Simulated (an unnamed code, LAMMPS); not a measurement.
# Amorphous poly(p-phenylene) (as short chains C38H30) at 300 K (204 atoms): cheaper and dearer calculations compared, part 2 of 3

Aim: see how far forces, energy, pressure and gap of amorphous poly(p-phenylene) (as short chains C38H30) at 300 K (204 atoms) move when the settings change, and what each change costs. A setting counts as converged where the r.m.s. difference of forces stays under 1 % of the r.m.s. force.

unnamed code; Kohn-Sham DFT, PBE+D3(BJ), PAW (set soft_2), plane waves.

The cell: 114 C and 90 H. The network of contacts between molecules at the start is that of the classical potential that made the cell. The density was typed from a rule of thumb and may lie off the real one at this temperature. Only the Γ point is sampled, in a cell whose shortest periodic width is 13 Å.

So far. Step 4 (Norm-conserving potentials (1116 eV)): Forces differ from the reference by 8.4 meV/Å r.m.s., 0.83 % of their size; the pressure by -0.067 GPa. It took 50 s and 12 cycles; the reference's time can't be set against it, since the two runs asked for unlike analyses.

## 5. Support functions medium

With localised support functions most steps grow linearly with size, though the diagonalisation grows faster unless the density matrix is cut; this run measures error and cost at this size.

This step: Kohn-Sham DFT, PBE+D3(BJ), PAW (set soft_2), localised support functions (medium) (unnamed code).

The input, input.yaml:

```yaml
crystal:
  lattice:
    - [12.85967, 0.0, 0.0]
    - [0.0, 12.85967, 0.0]
    - [0.0, 0.0, 12.85967]
  atoms:
    [... the 204 atom lines of step 3 ...]
kpoints:
  mp_grid: { grid: [1, 1, 1] }
hamiltonian:
  xc: pbe
  dispersion: d3bj
scf:
  occupations: { method: fixed }
  eigensolver: { kind: { support_functions: { accuracy: medium } } }
  max_iter: 150
output:
  forces: true
  stress: true
  populations: true
  dos:
    method: { smearing: { sigma: 0.1 } }
    de: 0.1
    projected: { site_lists: { C: [C], H: [H] } }
  eigenvalues: true
```

On the command line:

```bash
dft run input.yaml --threads 8 --pin off --max-ram 15872MiB --backend cpu --events-out ev --progress --plain --runs-dir out
```

The log of the run:

```text
Warning: scf.eigensolver.kind.support_functions: disabling space-group detection — the functions' gradient is summed over unrotated k-points, so no spatial operation reduces the k-mesh or symmetrises the density; time reversal is kept, so that k and −k are solved as one point where they differ and the mesh holds both, and exact exchange and, on two spinor components, a DFT+U term hold to it where the run has them: [...]
settings of this run that can trade accuracy for cost: scf.eigensolver.kind.support_functions [...]
[...]
Crystal: 204 atoms, lattice volume = 2126.618 Å³
Basis set: ecut = 420 eV, 41755 PW (Γ), exchange–correlation on 180×180×180 points (8 copies of the dense FFT grid, shifted against one another)
Bands: 328, of which v1, the nominal top of the filled ones, is band 273 counted from 1 (272 counted from 0)
Symmetry: 1 space group operations
k-points: 1
[...]
SCF iter   1: F=—  HF=-30099.188575 eV  |F-HF|=—  |Δ(HF+E_count)|=         —  Δρ=1.19e-1  dr2=3.51e2  ethr=1.00e-1
[...]
SCF iter  11: F=—  HF=-30044.799107 eV  |F-HF|=—  |Δ(HF+E_count)|=   1.85e-3  Δρ=1.78e-5  dr2=1.86e-5  ethr=1.56e-8  κ⁻¹=1.1e-5(r=7)
SCF iter  12: F=-30044.800530 eV  HF=-30044.800530 eV  |F-HF|=4.88e-7  |Δ(HF+E_count)|=   1.42e-3  Δρ=8.17e-6  dr2=3.39e-6  ethr=3.41e-9
SCF 1 converged in 12 iterations: F = -30044.815726 eV  dr2 = 3.39e-6
[...]
output.dos: on the support functions the solved levels are converged up to 4.795 eV from the Fermi level, so that the curves end at 4.213 eV, below the run's highest bands: a larger scf.n_extra_bands or scf.max_iter (beside forces or a stress its default or more) can extend them
SCF converged after 12 iterations
Stability not checked: this state was not tested for a lower state beside it, because the mixer in use, unlike msr1, does not test its closes by its own steps (another_mixer; see scf.mixing.algorithm and scf.lower_state_search)
Free energy (F): -30044.815726 eV
[...]
Internal energy: -30044.815726 eV  (E = F + TS)
E sigma→0 (E₀):  -30044.815726 eV
Fermi energy:    0.646591 eV
[...]
Σ components = -30044.815726   (vs F -30044.815726, Δ=0.00e0)
--- Forces (eV/Å), atoms counted from 1 ---
  atom   1  C      0.11117386     0.44784717     1.02395244
  atom   2  C     -0.07240348     3.04237172    -0.29766472
  atom   3  C      0.85900337    -2.29436016    -2.10784452
  atom   4  C     -1.34415763     0.07717708    -0.31926109
[...]
atom 204  H      0.66104635    -0.21780499     0.25566374
  max |Σ_I F_I| component: 9.82e-3 eV/Å
--- Stress (GPa, compression-positive) ---
        4.435478       0.122047       0.667881
        0.122052       4.064467      -0.780854
        0.667884      -0.780859       4.685515
  P = ⅓ Tr σ = 4.3952 GPa (43.952 kbar)
--- Band table (eV) ---
[...]
--- Löwdin populations: 204 sites ---
  site symbol       q [e]
     0      C      4.4601
     1      C      3.9399
     2      C      4.1411
[...]
203      H      0.8184
  spilling = 0.011776 (of n_electrons = 546.000000)
[...]
```

The job ended after 53 s (8 threads of Intel Xeon Platinum 8488C (Sapphire Rapids), shared host; peak memory 3 GiB).

The program notes that the band table was not solved further than the SCF left it and it switched symmetry off.

Keys that differ from the reference: support_functions.accuracy = "medium" and scf.max_iter = 150.

Forces differ from the reference by 4.4 meV/Å r.m.s., 0.43 % of their size, within a tolerance of 1 %; the energy by -3.4 meV/atom and the pressure by -0.026 GPa. It took 53 s and 12 cycles; the reference's time can't be set against it, since the two runs asked for unlike analyses.

## 6. Functional LDA (no dispersion)

LDA has no gradient correction and tends to overbind. Besides, the dispersion term is dropped.

This step: Kohn-Sham DFT, LDA, PAW (set soft_2), plane waves (unnamed code).

input.yaml, the sections that differ from step 5:

```yaml
hamiltonian:
  xc: lda
scf:
  occupations: { method: fixed }
output:
  forces: true
  stress: true
  populations: true
  dos:
    method: { smearing: { sigma: 0.08 } }
    de: 0.1
    projected: { site_lists: { C: [C], H: [H] } }
  eigenvalues: true
# crystal, kpoints: as in step 5
```

The log of the run:

```text
[...]
Crystal: 204 atoms, lattice volume = 2126.618 Å³
Basis set: ecut = 420 eV, 41755 PW (Γ)
Bands: 477, of which v1, the nominal top of the filled ones, is band 273 counted from 1 (272 counted from 0)
Symmetry: 1 space group operations
[...]
k-points: 1
[...]
SCF iter   1: F=—  HF=-29088.569236 eV  |F-HF|=—  |Δ(HF+E_count)|=         —  Δρ=7.79e-3  dr2=9.53e-1  ethr=1.77e-3  ⟨swp⟩=5.0  Hψ=1652  notcnv=0  defer=202
[...]
SCF iter   9: F=—  HF=-29088.257599 eV  |F-HF|=—  |Δ(HF+E_count)|=   1.25e-6  Δρ=2.23e-6  dr2=1.90e-7  ethr=2.68e-10  ⟨swp⟩=2.0  Hψ=544  notcnv=0  defer=200
SCF iter  10: F=-29088.257600 eV  HF=-29088.257600 eV  |F-HF|=2.03e-8  |Δ(HF+E_count)|=   1.26e-7  Δρ=8.62e-7  dr2=2.67e-8  ethr=1.83e-11  ⟨swp⟩=18.0  Hψ=3484  notcnv=0
SCF 1 converged in 10 iterations: F = -29088.257600 eV  dr2 = 2.67e-8
[...]
SCF converged after 10 iterations
Free energy (F): -29088.257600 eV
[...]
Internal energy: -29088.257600 eV  (E = F + TS)
E sigma→0 (E₀):  -29088.257600 eV
Fermi energy:    0.381743 eV
[...]
Σ components = -29088.257600   (vs F -29088.257600, Δ=0.00e0)
--- Forces (eV/Å), atoms counted from 1 ---
  atom   1  C      0.27217418    -0.16515997     0.83832400
  atom   2  C      0.01815725     2.99250390    -0.32111025
  atom   3  C      1.08861660    -2.68300939    -1.57855690
  atom   4  C     -1.36043943     0.18715192     0.32397809
[...]
atom 204  H      0.54297776    -0.10954405     0.15186892
  max |Σ_I F_I| component: 4.73e-5 eV/Å
--- Stress (GPa, compression-positive) ---
        2.061737      -0.082486       0.590749
       -0.082486       1.517982      -0.476636
        0.590749      -0.476636       2.916796
  P = ⅓ Tr σ = 2.1655 GPa (21.655 kbar)
--- Band table (eV) ---
[...]
--- Löwdin populations: 204 sites ---
  site symbol       q [e]
     0      C      4.4963
     1      C      3.9398
     2      C      4.1521
[...]
203      H      0.8110
  spilling = 0.010655 (of n_electrons = 546.000000)
```

Elapsed: 13 s, on 8 threads; peak memory 2.8 GiB; 86 s of CPU time.

Keys that differ from the reference: hamiltonian.dispersion removed and hamiltonian.xc = "lda".

Forces differ from the reference by 246 meV/Å r.m.s., 24 % of their size; the pressure by -2.3 GPa and the gap by -0.047 eV.

## 7. Functional HSE06+D3(BJ)

HSE06 mixes in a quarter of exact exchange at short range, which counters self-interaction, at a higher cost. Besides, the parameters of the dispersion term change with the functional.

This step: Kohn-Sham DFT, HSE06+D3(BJ), PAW (set soft_2), plane waves (unnamed code).

Changes to input.yaml since step 6:

```diff
@@ -10,3 +10,4 @@
 hamiltonian:
-  xc: lda
+  xc: hse06
+  dispersion: d3bj
 scf:
```

The log of the run:

```text
Warning: output.stress: scf.convergence.dr2_threshold = 1e-7 eV (the SCF's general default) is looser than the 1.6e-9 eV advised for a printed stress (1e-10 eV for each atom of the cell: 204, of which 16 are counted). What an SCF threshold leaves in a stress goes as its square root, and in the free energy as the threshold itself, and one threshold admits the most on a small cell: [...]
Warning: output.stress: scf.exx.energy_threshold = 1e-6 eV is looser than the 1.6e-7 eV advised for a stress under a hybrid functional (1e-8 eV for each atom of the cell: 204, of which 16 are counted). Every SCF of the exchange loop can meet its threshold on dr2 while the loop round them stops early: [...]
[...]
davidson cushion auto → on  (no smearing: the cushion is to keep the highest requested band from converging to the state above it; pin scf.eigensolver.cushion to override)
Crystal: 204 atoms, lattice volume = 2126.618 Å³
Basis set: ecut = 420 eV, 41755 PW (Γ), exchange–correlation on 180×180×180 points (8 copies of the dense FFT grid, shifted against one another)
Bands: 477, of which v1, the nominal top of the filled ones, is band 273 counted from 1 (272 counted from 0)
Symmetry: 1 space group operations
[...]
k-points: 1
[...]
SCF iter   1: F=—  HF=-30041.903842 eV  |F-HF|=—  |Δ(HF+E_count)|=         —  Δρ=3.64e-3  dr2=3.95e-1  ethr=1.77e-3  ⟨swp⟩=10.0  Hψ=2716  notcnv=0
[...]
SCF iter   5: F=—  HF=-30041.891526 eV  |F-HF|=—  |Δ(HF+E_count)|=   1.05e-3  Δρ=2.19e-4  dr2=8.46e-4  ethr=1.55e-7  ⟨swp⟩=3.0  Hψ=2320  notcnv=0
SCF iter   6: F=-30041.892031 eV  HF=-30041.891977 eV  |F-HF|=5.45e-5  |Δ(HF+E_count)|=   4.50e-4  Δρ=7.98e-5  dr2=1.00e-4  ethr=1.55e-7  ⟨swp⟩=4.0  Hψ=1306  notcnv=0
SCF 1 stopped early in 6 iterations: F = -30041.892031 eV  dr2 = 1.00e-4
[...]
Exchange kernel: α = 0.2500, screened, ω = 0.2079 Å⁻¹, Wigner–Seitz truncation, v(0) = 998.8943 eV·Å³, q-mesh 1×1×1, nearest image of the exchange supercell L = 12.86 Å, pair-density grid 64×64×64, without the augmentation charges, whose exchange is taken in its separable form (sized by the pseudopotential files, [...]
Frozen-core exchange: fock
SCF iter   1: F=—  HF=-30046.002583 eV  |F-HF|=—  |Δ(HF+E_count)|=         —  Δρ=5.74e-3  dr2=3.58e-1  ethr=1.84e-7  ⟨swp⟩=11.0  Hψ=3229  notcnv=0
[...]
SCF iter   6: F=—  HF=-30045.974720 eV  |F-HF|=—  |Δ(HF+E_count)|=   8.76e-4  Δρ=8.27e-5  dr2=1.13e-4  ethr=3.88e-8  ⟨swp⟩=7.0  Hψ=1715  notcnv=0
SCF iter   7: F=-30045.974682 eV  HF=-30045.974690 eV  |F-HF|=8.54e-6  |Δ(HF+E_count)|=   2.94e-5  Δρ=1.98e-5  dr2=1.37e-5  ethr=2.01e-8  ⟨swp⟩=4.0  Hψ=1245  notcnv=0
SCF 2 stopped early in 7 iterations: F = -30045.974682 eV  dr2 = 1.37e-5
  Residual-converged pass: ⟨swp⟩=4.0  Hψ=1246  notcnv=0  max |occ|·‖R‖ = 4.5e-6 eV (tolerance 6.7e-6 eV)  dr2=1.38e-5  dr2_onsite=8.98e-8  max |Δocc| = 0.0e0
[...]
hybrid outer 1: dexx = +1.239e-1 eV, tail = 8.42e-5 eV
[...]
Frozen-core exchange: fock
SCF iter   1: F=—  HF=-30045.973991 eV  |F-HF|=—  |Δ(HF+E_count)|=         —  Δρ=1.63e-5  dr2=5.80e-6  ethr=7.71e-8  ⟨swp⟩=6.0  Hψ=1258  notcnv=0
[...]
SCF iter   5: F=-30045.973991 eV  HF=-30045.973991 eV  |F-HF|=4.22e-9  |Δ(HF+E_count)|=   1.35e-8  Δρ=8.02e-7  dr2=1.17e-8  ethr=1.28e-11  ⟨swp⟩=4.0  Hψ=1228  notcnv=0
SCF 3 converged in 5 iterations: F = -30045.973991 eV  dr2 = 1.17e-8
[...]
hybrid outer 2: dexx = +1.349e-6 eV, tail = 2.81e-8 eV, Δε = 1.31e-3 eV (about 2.66e-5 eV left of the loop's levels), ΔF = 2.49e-3 eV/Å (tail 2.79e-4)
hybrid SCF converged: 2 outer / 12 inner (+6 warm-up), last move |dexx| = 1.35e-6 eV, tail = 2.81e-8 eV
[...]
Free energy (F): -30045.973992 eV
Frozen-core exchange: fock
[...]
Internal energy: -30045.973992 eV  (E = F + TS)
E sigma→0 (E₀):  -30045.973992 eV
Fermi energy:    0.201909 eV
[...]
Σ components = -30045.973992   (vs F -30045.973992, Δ=0.00e0)
--- Forces (eV/Å), atoms counted from 1 ---
  atom   1  C      0.07979916     0.43960353     1.10535780
  atom   2  C      0.08791843     2.93108754    -0.41542347
  atom   3  C      0.94300453    -2.43426574    -1.96226073
  atom   4  C     -1.49277419     0.04314759    -0.10564642
[...]
atom 204  H      0.83347546    -0.33990500     0.39057557
  max |Σ_I F_I| component: 1.53e-4 eV/Å
--- Stress (GPa, compression-positive) ---
        1.531385      -0.070579       0.339077
       -0.070578       1.334561      -0.338573
        0.339077      -0.338574       2.590738
  P = ⅓ Tr σ = 1.8189 GPa (18.189 kbar)
--- Band table (eV) ---
[...]
--- Löwdin populations: 204 sites ---
  site symbol       q [e]
     0      C      4.4525
     1      C      3.9406
     2      C      4.1415
[...]
203      H      0.8191
  spilling = 0.012068 (of n_electrons = 546.000000)
```

The job ended after 3.5 min (8 threads; peak memory 8.1 GiB; 25 min of CPU time).

The program notes that the exchange threshold is loose for the stress and the SCF threshold is loose for the stress.

Forces differ from the reference by 147 meV/Å r.m.s., 15 % of their size; the pressure by -2.6 GPa and the gap by +0.79 eV. It took 3.5 min and 18 cycles; the reference's time can't be set against it, since the two runs asked for unlike analyses.

Read from the output:

```
free energy                                      : -30045.9740 eV
free energy per atom                             : -147.2842 eV/atom
SCF cycles                                       : 18
pressure                                         : 1.819 GPa
r.m.s. force component                           : 1.027 eV/Å
longest force                                    : 4.744 eV/Å
Fermi energy                                     : 0.2019 eV
gap (highest filled to lowest empty level) : 3.534 eV
spilling of the projection                       : 0.01207
```

Length of the force by element and coordination:

```
element  coordination  atoms  mean length of the force (eV/Å)  spread  least  most
      C           all    114                             1.97   0.925  0.091  4.74
      C             3    108                             2.00   0.936  0.091  4.74
      C             4      6                             1.57   0.572   1.14  2.81
      H           all     90                            0.926   0.546  0.119  2.57
```

Löwdin charges by element and coordination (they lack the spilled electrons, 0.032 e an atom on average):

```
element  coordination  atoms  mean charge (e)  spread   least    most
      C           all    114          -0.0942   0.117  -0.475   0.079
      C             3    108          -0.0743  0.0821  -0.165   0.079
      C             4      6           -0.453  0.0165  -0.475  -0.424
      H           all     90            0.193  0.0103   0.167   0.224
```

States in the cell by windows of 1 eV, zero at the Fermi level; the larger projections on atomic orbitals stand beside the total:

```
from (eV)  to (eV)  total   C p   H s  C s
      -14      -13   12.0   4.3   1.7  5.7
      -13      -12    7.9   4.2   0.8  2.8
      -12      -11   29.6  16.2   3.8  9.0
      -11      -10   34.0  19.3   4.9  9.1
      -10       -9   12.7   9.2   2.5  0.7
       -9       -8   12.1   8.6   2.1  1.2
       -8       -7   41.3  31.6   5.7  3.3
       -7       -6   61.7  43.7  13.3  3.8
       -6       -5   53.2  41.6  10.1  1.0
       -5       -4   50.3  41.8   7.6  0.5
       -4       -3   51.2  40.8   9.8  0.4
       -3       -2    9.4   9.0   0.3  0.1
       -2       -1   44.4  43.6   0.5  0.2
       -1        0   17.7  17.2   0.3  0.1
        0        1    0.6   0.6   0.0  0.0
        1        3    0.0   0.0   0.0  0.0
        3        4    6.0   5.6   0.1  0.1
        4        5   40.1  34.8   1.2  0.6
```

The curve was stored every 0.10 eV, coarse against its broadening of 0.08 eV, so these counts are rough.

With fixed occupations the program's Fermi level is the highest filled level; weight inside the gap is the broadening of levels at its edges.

Between -20 and -14 eV lie 108 more states.

The levels nearest the highest filled one (over half full), pooled over k-points and spins:

```
level less the highest filled one (eV)  occupation
                                -0.709           2
                                -0.432           2
                                -0.328           2
                                -0.246           2
                                 -0.08           2
                                     0           2
                                  3.53           0
                                  3.57           0
                                  4.03           0
                                  4.05           0
                                  4.13           0
                                  4.14           0
```

## 8. Support functions low

With localised support functions most steps grow linearly with size, though the diagonalisation grows faster unless the density matrix is cut; this run measures error and cost at this size.

This step: Kohn-Sham DFT, PBE+D3(BJ), PAW (set soft_2), localised support functions (low) (unnamed code).

Changes to input.yaml since step 7:

```diff
@@ -10,3 +10,3 @@
 hamiltonian:
-  xc: hse06
+  xc: pbe
   dispersion: d3bj
@@ -14,2 +14,4 @@
   occupations: { method: fixed }
+  eigensolver: { kind: { support_functions: { accuracy: low } } }
+  max_iter: 150
 output:
```

The log of the run:

```text
[...]
Crystal: 204 atoms, lattice volume = 2126.618 Å³
Basis set: ecut = 420 eV, 41755 PW (Γ), exchange–correlation on 180×180×180 points (8 copies of the dense FFT grid, shifted against one another)
Bands: 328, of which v1, the nominal top of the filled ones, is band 273 counted from 1 (272 counted from 0)
Symmetry: 1 space group operations
k-points: 1
[...]
SCF iter   1: F=—  HF=-30099.190819 eV  |F-HF|=—  |Δ(HF+E_count)|=         —  Δρ=1.19e-1  dr2=3.51e2  ethr=1.00e-1
[...]
SCF iter  10: F=—  HF=-30044.796765 eV  |F-HF|=—  |Δ(HF+E_count)|=   2.76e-3  Δρ=3.65e-5  dr2=8.55e-5  ethr=7.98e-8  κ⁻¹=5.5e-6(r=7)
SCF iter  11: F=-30044.798657 eV  HF=-30044.798657 eV  |F-HF|=2.06e-7  |Δ(HF+E_count)|=   1.89e-3  Δρ=1.77e-5  dr2=1.86e-5  ethr=1.57e-8
SCF 1 converged in 11 iterations: F = -30044.815721 eV  dr2 = 1.86e-5
[...]
SCF converged after 11 iterations
[...]
Free energy (F): -30044.815721 eV
[...]
Internal energy: -30044.815721 eV  (E = F + TS)
E sigma→0 (E₀):  -30044.815721 eV
Fermi energy:    0.646164 eV
[...]
Σ components = -30044.815721   (vs F -30044.815721, Δ=0.00e0)
--- Forces (eV/Å), atoms counted from 1 ---
  atom   1  C      0.11107708     0.44785567     1.02397953
  atom   2  C     -0.07229542     3.04225915    -0.29783413
  atom   3  C      0.85905761    -2.29436307    -2.10775891
  atom   4  C     -1.34410447     0.07703531    -0.31903837
[...]
atom 204  H      0.66105009    -0.21785536     0.25570966
  max |Σ_I F_I| component: 1.14e-2 eV/Å
--- Stress (GPa, compression-positive) ---
        4.435511       0.122035       0.667912
        0.122040       4.064581      -0.780675
        0.667915      -0.780680       4.685699
  P = ⅓ Tr σ = 4.3953 GPa (43.953 kbar)
--- Band table (eV) ---
[...]
--- Löwdin populations: 204 sites ---
  site symbol       q [e]
     0      C      4.4600
     1      C      3.9400
     2      C      4.1410
[...]
203      H      0.8184
  spilling = 0.011776 (of n_electrons = 546.000000)
[...]
```

Elapsed: 52 s, on 8 threads; peak memory 3 GiB; 6.4 min of CPU time.

Keys that differ from the reference: support_functions.accuracy = "low" and scf.max_iter = 150.

Forces differ from the reference by 4.4 meV/Å r.m.s., 0.43 % of their size, within a tolerance of 1 %; the energy by -3.4 meV/atom and the pressure by -0.026 GPa. It took 52 s and 11 cycles; the reference's time can't be set against it, since the two runs asked for unlike analyses.

(Part 2 of 3 ends here.)

[Logs are printed without paths, hosts, clocks, repeated set-up lines and the standing remarks that a program may print on its own settings, such as how far it seeks lower states.]

[Hosts, paths, dates, database ids (printed as entryN), source tags and the programs' standing remarks are cut or masked in the printed files.]
